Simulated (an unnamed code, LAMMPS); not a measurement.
# A frame of K+ triflate in vinylene carbonate and dimethyl carbonate and a fluorinated ether (TTE) from 300 K (149 atoms): where an added charge goes, part 2 of 4

Does an extra electron or hole in a frame of K+ triflate in vinylene carbonate and dimethyl carbonate and a fluorinated ether (TTE) from 300 K (149 atoms) stay spread out, or do the atoms trap it?

unnamed code; Kohn-Sham DFT, PBE+D3(BJ), PAW (set soft_2), plane waves.

The cell: 35 F, 42 C, 28 O, 42 H, 1 S and 1 K. The network of contacts between molecules at the start is that of the classical potential that made the cell. Only the Γ point is sampled, in a cell whose shortest periodic width is 13 Å. The liquid is relaxed first.

So far. Step 2 (Single point at the start): The r.m.s. force at the start is 1.1 eV/Å. Step 3 (Relaxation): The relaxation converged after 40 steps, 9.49 eV below its start, with a largest force component of 0.052 eV/Å.

## 4. Single point at the relaxed geometry

One more single point at the end of the walk gives the fuller output and checks the residual forces.

input.yaml

```yaml
crystal:
  lattice:
    - [12.60533, 0.0, 0.0]
    - [0.0, 12.60533, 0.0]
    - [0.0, 0.0, 12.60533]
  atoms:
    - { symbol: F, position: [0.73502, 0.32542, 0.76267] }
    - { symbol: C, position: [0.68648, 0.24865, 0.70319] }
    - { symbol: F, position: [0.71989, 0.15197, 0.73894] }
    - { symbol: C, position: [0.7194, 0.26188, 0.58598] }
    - { symbol: F, position: [0.68545, 0.36032, 0.55162] }
    - { symbol: F, position: [0.66414, 0.18967, 0.52626] }
    [... 137 atom lines left out ...]
    - { symbol: O, position: [0.25436, 0.27171, 0.79408] }
    - { symbol: C, position: [0.40108, 0.41942, 0.76668] }
    - { symbol: F, position: [0.38206, 0.42495, 0.66134] }
    - { symbol: F, position: [0.34273, 0.4948, 0.81524] }
    - { symbol: F, position: [0.50471, 0.44142, 0.78296] }
    - { symbol: K, position: [0.27332, 0.07431, 0.67902] }
kpoints:
  mp_grid: { grid: [1, 1, 1] }
hamiltonian:
  xc: pbe
  dispersion: d3bj
scf:
  occupations: { method: gaussian, width: 0.025 }
output:
  forces: true
  stress: true
  populations: true
  dos:
    method: { smearing: { sigma: 0.1 } }
    de: 0.1
    projected: { site_lists: { C: [C], F: [F], H: [H], K: [K], O: [O] } }
  eigenvalues: true
  write_density: true
  write_potential: true
  volumetric_format: npy
  elf: true
```

Run with:

```
$ dft run input.yaml --threads 4 --pin off --max-ram 8192MiB --backend cpu --events-out ev --progress --plain --runs-dir out
```

Numbers of over 12 decimals in the logs are rounded to 6 here.

The log of the run:

```text
[...]
Crystal: 149 atoms, lattice volume = 2002.916 Å³
Basis set: ecut = 420 eV, 39127 PW (Γ), exchange–correlation on 180×180×180 points (8 copies of the dense FFT grid, shifted against one another)
Bands: 468, of which v1, the nominal top of the filled ones, is band 319 counted from 1 (318 counted from 0)
Symmetry: 1 space group operations
[...]
k-points: 1
[...]
SCF iter   1: F=—  HF=-57800.984664 eV  |F-HF|=—  |Δ(HF+E_count)|=         —  Δρ=5.73e-3  dr2=6.50e-1  ethr=1.77e-3  ⟨swp⟩=5.0  Hψ=1981  notcnv=0  defer=115
[...]
SCF iter  10: F=-57800.831375 eV  HF=-57800.831375 eV  |F-HF|=4.87e-8  |Δ(HF+E_count)|=   1.85e-8  Δρ=2.13e-6  dr2=8.62e-8  ethr=1.57e-11  ⟨swp⟩=20.0  Hψ=4165  notcnv=0
SCF 1 converged in 10 iterations: F = -57800.831375 eV  dr2 = 8.62e-8
[...]
WARN: The input density's exchange-correlation potential varies sharply where the density is thin. Do not read a vacuum level from v_tot or v_xc, or from such a field of the output density. On a cell that repeats whose density bears no net charge and no dipole along the vacuum's axis use v_es (v_loc + v_h of the components); [...]
SCF converged after 10 iterations
Free energy (F): -57800.831375 eV
[...]
Internal energy: -57800.831375 eV  (E = F + TS)
E sigma→0 (E₀):  -57800.831375 eV
Fermi energy:    1.817963 eV
[...]
--- Forces (eV/Å), atoms counted from 1 ---
  atom   1  F     -0.01261627    -0.01679792    -0.01290141
  atom   2  C     -0.00297472    -0.00387597     0.00899853
  atom   3  F     -0.00554443     0.02443968    -0.01191202
  atom   4  C      0.01050061    -0.01548195    -0.00815275
  atom   5  F      0.00014931    -0.01647802     0.00777817
  atom   6  F      0.01574507     0.02315744     0.01447721
  atom   7  O     -0.01548933     0.00620984    -0.00857588
  atom   8  C      0.00805872    -0.01016073    -0.00378838
  atom   9  C     -0.00589034     0.00731495     0.00893886
  atom  10  F     -0.00369959     0.00248393     0.00006672
  atom  11  F      0.00318565     0.00391582     0.00117889
  atom  12  C      0.00388387    -0.00339644    -0.00872748
  atom  13  F     -0.00165881    -0.00231497    -0.00132759
  atom  14  F     -0.00859327     0.00619154     0.00379475
[...]
atom 148  F     -0.02115287    -0.00122150    -0.00483797
  atom 149  K     -0.00122188    -0.00236775    -0.00199136
  max |Σ_I F_I| component: 6.05e-5 eV/Å
--- Stress (GPa, compression-positive) ---
       -0.188073      -0.013422       0.012483
       -0.013422      -0.281055      -0.070973
        0.012484      -0.070974      -0.258357
  P = ⅓ Tr σ = -0.2425 GPa (-2.425 kbar)
--- Band table (eV) ---
[...]
--- Löwdin populations: 149 sites ---
  site symbol       q [e]
     0      F      7.2477
     1      C      3.5259
     2      F      7.2439
[...]
148      K      8.1696
  spilling = 0.011700 (of n_electrons = 638.000000)
```

Wall time 16 s (4 threads of AMD EPYC 9R45, shared host); peak memory 3 GiB; 60 s of CPU time.

The program notes that the exchange-correlation potential is rough where the density is thin.

The run gave:

* free energy: -57800.8314 eV
* free energy per atom: -387.9250 eV/atom
* SCF cycles: 10
* pressure: -0.2425 GPa
* r.m.s. force component: 0.00769 eV/Å
* longest force: 0.06016 eV/Å
* Fermi energy: 1.818 eV
* gap (highest filled to lowest empty level): 4.777 eV
* spilling of the projection: 0.0117

Löwdin charges by element and coordination (they lack the spilled electrons, 0.050 e an atom on average):

```csv
element,coordination,atoms,mean charge (e),spread,least,most
C,all,42,0.318,0.365,-0.235,0.767
C,3,15,0.349,0.336,0.0177,0.716
C,4,27,0.301,0.380,-0.235,0.767
F,all,35,-0.245,0.0099,-0.264,-0.219
F,1,33,-0.245,0.0101,-0.264,-0.219
F,2,2,-0.244,0.0037,-0.248,-0.241
H,all,42,0.226,0.0183,0.197,0.262
K,all,1,0.830,0,0.830,0.830
O,all,28,-0.353,0.170,-0.797,-0.203
O,1,6,-0.474,0.133,-0.764,-0.381
O,2,21,-0.320,0.167,-0.797,-0.203
O,3,1,-0.317,0,-0.317,-0.317
S,all,1,2.27,0,2.27,2.27
```

Density of states as counts of states in windows of 1 eV (from the Fermi level), total and the larger projections:

```csv
from (eV),to (eV),total,F p,C p,O p,H s,C s
-18,-17,3.3,0.3,0.6,0.4,0.2,1.5
-17,-16,5.3,0.4,0.8,0.7,0.4,2.4
-16,-15,20.3,1.6,2.8,3.6,1.7,8.5
-15,-14,12.9,2.3,1.8,0.9,0.9,3.3
-14,-13,21.1,1.4,2.9,4.8,2.4,4.4
-13,-12,23.0,6.8,4.8,4.0,0.7,2.6
-12,-11,24.4,11.8,7.9,1.7,0.7,0.2
-11,-10,43.7,20.9,11.9,3.0,2.7,1.4
-10,-9,46.6,13.3,15.4,10.9,3.3,0.9
-9,-8,27.5,2.8,9.0,8.8,4.0,0.9
-8,-7,60.1,31.6,8.0,12.9,3.2,0.3
-7,-6,111.4,73.7,10.8,19.7,4.0,0.9
-6,-5,40.5,10.2,9.1,15.6,3.8,0.4
-5,-4,31.1,9.0,5.1,13.2,2.5,0.3
-4,-3,28.5,1.0,1.9,23.3,1.4,0.2
-3,-2,10.3,0.0,4.7,5.5,0.0,0.0
-2,2,0.0,0.0,0.0,0.0,0.0,0.0
2,3,21.3,0.4,12.7,4.5,0.8,0.4
3,4,34.7,2.7,13.7,3.1,3.3,2.1
4,5,37.3,3.3,11.3,1.8,4.2,2.6
```

Between -26 and -18 eV lie 48 more states.

The stored curve holds about 558 of the 638 electrons; the rest, give or take the few that broadening carries across the Fermi level, lie in deeper levels below its range.

Not all projections were asked for or kept, so they needn't add up to the total.

The levels nearest the highest filled one (over half full), pooled over k-points and spins:

```csv
level less the highest filled one (eV),occupation
-0.652,2
-0.395,2
-0.167,2
-0.110,2
-0.0878,2
0,2
4.78,0
4.99,0
5.07,0
5.07,0
5.15,0
5.22,0
```

ELF in the bc plane at fractional x = 0.368, with atoms of C and O and F and H and S within 0.2 Å of it. It is the smooth field of the valence electrons, not physical close to the nuclei.

Ten even steps from '0' (0.00 × 1e-1) to '9' (9.96 × 1e-1), each cell a mean:
```
677620037888751000000002442268872002
011100147767851000000003553247741010
300000025777620025642001321158863577
730000135434542257885100000134246788
730002345314886576786300000135545688
300002555545786455664200001467631376
002101454321135652000000002577740010
024310133100167677300000001244410000
002210000000378787510000000000000111
520000000000145554200000000000025777
862000233100000100000000000000147877
762014776300000000000000000000037756
530027876423453100000000000000002577
310015666436876200000000000024432245
100000125425663000001232100047887422
000243127985200121002443200026888630
003687654674115774001343100002454310
004776664787347776113344200000000000
002578633774376467478514556420000000
000134201576555575278746678730000000
000000003899941134554116788620000000
554310003899830135653003664101310002
777640000011100146764100000059981016
888750002444210024542000000399993016
```
Columns run along b (12.6 Å), rows up along c (12.6 Å). Atoms in or near the plane, at fractional coordinates: C at (0.61, 0.23), C at (0.51, 0.17), O at (0.43, 0.24), F at (0.15, 0.27), C at (0.28, 0.40), H at (0.30, 0.12), C at (0.84, 0.84), H at (0.83, 0.01), O at (0.96, 0.53), S at (0.28, 0.82), F at (0.42, 0.66).

Electrostatic potential energy in the bc plane at fractional x = 0.368, with atoms of C and O and F and H and S within 0.2 Å of it. With pseudopotentials it is smooth inside the atoms' cores, unlike the true potential.

Ten even steps from '0' (-44 eV) to '9' (6 eV), each cell a mean:
```
978999999756999999999999999875689999
999999999312799999999999999865688999
999999998524799999999999999875457889
999999984111488873379999999860004324
999999973021375430159999999873136436
999999987434662025689999999974588999
998999999888885358999999999987899999
988899999999982017999999999999999999
999899999999983128999999999999999999
999999999999999899999999999999999988
799999999999999999999999999999999412
699999989999999999999999999999998200
899999635778999999999999999999998756
999999865103789999999999999999998878
999999985001789999999999999999978899
999999987557899999999999999999999999
999952352158898899998878999999999999
999710032156773127886214799999999999
999975687730041003464001578999999999
999999999841167541015544104999999999
999999999843789873137887325999999999
999999999976899986578999999999999999
756999999999999998789999999997799999
523899999999999999999999999982289999
```
Columns run along b (12.6 Å; values clipped at the 3rd and 97th percentile), rows up along c (12.6 Å). Atoms in or near the plane, at fractional coordinates: C at (0.61, 0.23), C at (0.51, 0.17), O at (0.43, 0.24), F at (0.15, 0.27), C at (0.28, 0.40), H at (0.30, 0.12), C at (0.84, 0.84), H at (0.83, 0.01), O at (0.96, 0.53), S at (0.28, 0.82), F at (0.42, 0.66).

Between filled and empty levels lie 4.78 eV (at Γ alone); a semilocal functional tends to put such gaps too low. In a disordered cell it changes from sample to sample and from frame to frame. Mean Löwdin charges: C +0.32, F -0.24, H +0.23, K +0.83, O -0.35, S +2.27 e (they miss 1.2 % of the electrons, so they add up to more than the cell's charge). The largest share in the top eV of filled states is O p (66 % of the projected weight), and in the lowest eV of empty states C p (60 % of the projected weight).

## 5. An extra electron, atoms held

The electron count changes by one with the atoms held: a vertical process, on a uniform background, with spin and a narrow Fermi–Dirac smearing. Its energy against the neutral cell hangs on the program's zero of potential.

input.yaml

```yaml
crystal:
  lattice:
    - [12.60533, 0.0, 0.0]
    - [0.0, 12.60533, 0.0]
    - [0.0, 0.0, 12.60533]
  atoms:
    [... the 149 atom lines of step 4 ...]
total_charge: -1
kpoints:
  mp_grid: { grid: [1, 1, 1] }
hamiltonian:
  xc: pbe
  dispersion: d3bj
scf:
  occupations: { method: fermi_dirac, width: 0.01 }
  lower_state_search: "off"
output:
  forces: true
  stress: true
  populations: true
  dos:
    method: { smearing: { sigma: 0.15 } }
    de: 0.1
    projected: { site_lists: { C: [C], F: [F], H: [H], K: [K], O: [O] } }
  eigenvalues: true
  write_density: true
  write_potential: true
  volumetric_format: npy
magnetization:
  spin_polarized: true
  initial_magnetization: 1
```

The log of the run:

```text
[...]
Crystal: 149 atoms, lattice volume = 2002.916 Å³
Basis set: ecut = 420 eV, 39127 PW (Γ), exchange–correlation on 180×180×180 points (8 copies of the dense FFT grid, shifted against one another)
Bands: 469, of which v1, the nominal top of the filled ones, is band 320 counted from 1 (319 counted from 0)
Symmetry: 1 space group operations
[...]
k-points: 1
[... 13 lines on functional and potentials left out ...]
Starting moments: Σ|m| = 1 μB on 149 of 149 sites
[...]
SCF iter   1: F=—  HF=-57908.473514 eV  |F-HF|=—  |Δ(HF+E_count)|=         —  Δρ=6.27e-2 (↑6.27e-2 ↓6.19e-2)  dr2=3.12e2  dr2_m=1.93e-1  M=1.000 μB ∫|m|=1.054 μB  β_m=1.00  ethr=3.10e-3  ⟨swp⟩=5.0  Hψ=3832  notcnv=0  defer=214
[...]
spin=Collinear: Resta preconditioning applied to the charge; magnetization (m = ρ↑ − ρ↓) channel mixes plain (no charge-response kernel on spin).
SCF iter   2: F=—  HF=-57834.452658 eV  |F-HF|=—  |Δ(HF+E_count)|=         —  Δρ=3.54e-2 (↑3.54e-2 ↓3.53e-2)  dr2=9.96e1  dr2_m=1.23e-1  M=0.271 μB ∫|m|=0.449 μB  β_m=0.30  ethr=3.10e-3  ⟨swp⟩=3.0  Hψ=1738  notcnv=0  defer=285
[...]
SCF iter   8: F=—  HF=-57796.408269 eV  |F-HF|=—  |Δ(HF+E_count)|=   8.14e-2  Δρ=2.09e-3 (↑2.09e-3 ↓9.51e-4)  dr2=2.09e-1  dr2_m=2.01e-2  M=0.036 μB ∫|m|=0.145 μB  β_m=0.30  ethr=8.48e-5  ⟨swp⟩=7.5  Hψ=1251  notcnv=0  defer=275
[...]
spin-set hold released at iteration 8 (site moments contracting): the magnetisation degrees of freedom join the quasi-Newton model from the next iteration; the mixer history was flushed
SCF iter   9: F=—  HF=-57796.558176 eV  |F-HF|=—  |Δ(HF+E_count)|=   1.50e-1  Δρ=3.77e-3 (↑3.77e-3 ↓9.46e-4)  dr2=1.50e0  dr2_m=5.13e-2  M=0.999 μB ∫|m|=1.036 μB  β_m=0.14  ethr=3.27e-5  ⟨swp⟩=6.5  Hψ=1445  notcnv=0  defer=271  recentre
SCF iter  10: F=—  HF=-57796.399244 eV  |F-HF|=—  |Δ(HF+E_count)|=   1.59e-1  Δρ=1.31e-3 (↑1.31e-3 ↓7.61e-4)  dr2=5.34e-2  dr2_m=7.97e-3  M=0.206 μB ∫|m|=0.269 μB  β_m=0.17  ethr=3.27e-5  ⟨swp⟩=11.0  Hψ=1265  notcnv=0  defer=272
[...]
SCF iter  24: F=-57796.403096 eV  HF=-57796.403096 eV  |F-HF|=9.34e-9  |Δ(HF+E_count)|=   4.99e-9  Δρ=4.90e-7 (↑4.90e-7 ↓2.51e-7)  dr2=1.26e-8  dr2_m=1.92e-9  M=0.323 μB ∫|m|=0.354 μB  β_m=0.36  ethr=8.71e-12  ⟨swp⟩=5.0  Hψ=4530  notcnv=0
SCF iter  25: F=-57796.403096 eV  HF=-57796.403096 eV  |F-HF|=3.76e-9  |Δ(HF+E_count)|=  9.24e-10  Δρ=2.82e-7 (↑2.82e-7 ↓1.41e-7)  dr2=4.90e-9  dr2_m=5.84e-10  M=0.323 μB ∫|m|=0.354 μB  ethr=1.98e-12  ⟨swp⟩=5.0  Hψ=4157  notcnv=0
SCF 1 converged in 25 iterations: F = -57796.403096 eV  dr2 = 4.90e-9
[...]
SCF converged after 25 iterations
Magnetization: 0.3233 μB (319.6616 up, 319.3384 down)
Absolute magnetization: 0.3546 μB (∫|ρ↑−ρ↓|, with the PAW one-centre terms)
[...]
Per-site moments (μB) at R_I (Å): [(3.189003043970385e-5, 0.564536), (1.2102635710038098e-5, 0.453957), (6.918901248998875e-6, 0.563426), (1.1898539145760658e-5, 0.558803), (4.2918320132389495e-5, 0.570159), [...]
Free energy (F): -57796.403096 eV
[...]
Internal energy: -57796.384156 eV  (E = F + TS)
E sigma→0 (E₀):  -57796.393626 eV
Entropy (-TS):   -0.018940 eV (-0.127 meV/atom)
Fermi energy:    4.479546 eV
[...]
Σ components = -57796.403096   (vs F -57796.403096, Δ=0.00e0)
--- Forces (eV/Å), atoms counted from 1 ---
  atom   1  F     -0.01084077    -0.01729204    -0.00471200
  atom   2  C     -0.01429627    -0.00941001    -0.01372840
  atom   3  F     -0.00557332     0.03126052    -0.00577552
  atom   4  C      0.04378841     0.00487455    -0.03044906
[...]
atom 149  K     -0.00862173    -0.03961631    -0.00788375
  max |Σ_I F_I| component: 4.10e-5 eV/Å
--- Stress (GPa, compression-positive) ---
       -0.020372      -0.032534       0.092400
       -0.032534      -0.056944      -0.037996
        0.092400      -0.037997      -0.113269
  P = ⅓ Tr σ = -0.0635 GPa (-0.635 kbar)
--- Band table (eV) ---
[...]
--- Löwdin populations: 149 sites ---
  site symbol       q [e]    m [muB]
     0      F      7.2483     0.0000
     1      C      3.5281     0.0001
     2      F      7.2439     0.0000
[...]
148      K      8.2464     0.0011
  spilling = 0.011936 (of n_electrons = 639.000000)
```

It took 51 s on 4 threads; peak memory 5 GiB.

An extra electron, atoms held: the energy stands 4.43 eV above that of the reference, with a moment of 0.32 μB. An odd electron should give 1 μB; this run ended with the carrier shared between both spins.

The levels nearest the highest filled one (over half full), pooled over k-points and spins:

```csv
level less the highest filled one (eV),occupation
-0.161,1
-0.0892,1
-0.0816,1
0,1
4.73,0.389
4.73,0.338
4.74,0.272
4.85,0
```

Spin density in the bc plane at fractional x = 0.368, with atoms of C and O and F and H and S within 0.2 Å of it.

Values in units of 1e-4 e/Å³, 13 rows by 16 columns, each cell a mean:
```
 0.0  0.1  0.1  0.0  0.1  0.0  0.0  0.0  0.0  0.0  0.0  0.0  0.3  0.5  0.0  0.0
 0.1  0.1  0.1  0.1  0.1  0.0  0.0  0.0  0.0  0.0  0.0  0.0  0.0  0.1  0.0  0.1
 0.0  0.1  0.1  0.0  0.0  0.1  0.5  0.1  0.2  0.0  0.0  0.0  0.0  0.3  0.1  0.0
 0.1  0.1  0.0  0.0  0.0  0.1  0.5  0.1  0.0  0.0  0.0  0.0  0.0  0.0  0.1  0.1
 0.1  0.1  0.1  0.0  0.0  0.0  0.1  0.1  0.1  0.2  0.2  0.1  0.1  0.1  0.1  0.1
 0.0  0.1  0.1  0.1  0.0  0.0  0.0  0.1  0.3  0.7  0.9  0.4  0.1  0.1 -0.1 -0.4
 0.0  0.1  0.0  0.0  0.0  0.0  0.0  0.1  0.3  0.7  0.9  0.5  0.2  0.1  0.0 -0.2
 0.2  0.1  0.0  0.1  0.3  0.2  0.0  0.1  0.1  0.3  0.3  0.2  0.2  0.0  0.7  0.2
 0.1  0.1  0.0  0.1  0.2  0.2  0.0  0.0  0.0  0.1  0.1  0.0  0.0  0.1  1.0  0.1
 0.1  0.0  0.6  0.1  0.1  0.1  0.1  0.1  0.1  0.7  0.3  0.0  0.1  0.2  0.3  0.2
 0.1  0.1  0.1  0.1  0.1  0.4  0.1  0.0  0.1  0.2  0.2  0.3  0.1  0.3  0.4  0.3
 0.1  0.1  0.1  0.1  0.0  0.1  0.0  0.0  0.0  0.0  0.0  0.0  0.2  0.3  0.2  0.2
 0.0  0.1  0.1  0.1  0.0  0.0  0.0  0.0  0.0  0.0  0.0  0.0  0.1  0.1  0.1  0.0
```
Columns run along b (12.6 Å), rows up along c (12.6 Å). Atoms in or near the plane, at fractional coordinates: C at (0.61, 0.23), C at (0.51, 0.17), O at (0.43, 0.24), F at (0.15, 0.27), C at (0.28, 0.40), H at (0.30, 0.12), C at (0.84, 0.84), H at (0.83, 0.01), O at (0.96, 0.53), S at (0.28, 0.82), F at (0.42, 0.66).

[end of part 2 of 4]

[Logs are printed without paths, hosts, clocks, repeated set-up lines and the standing remarks that a program may print on its own settings, such as how far it seeks lower states.]

[Hosts, paths, dates, database ids (printed as entryN), source tags and the programs' standing remarks are cut or masked in the printed files.]
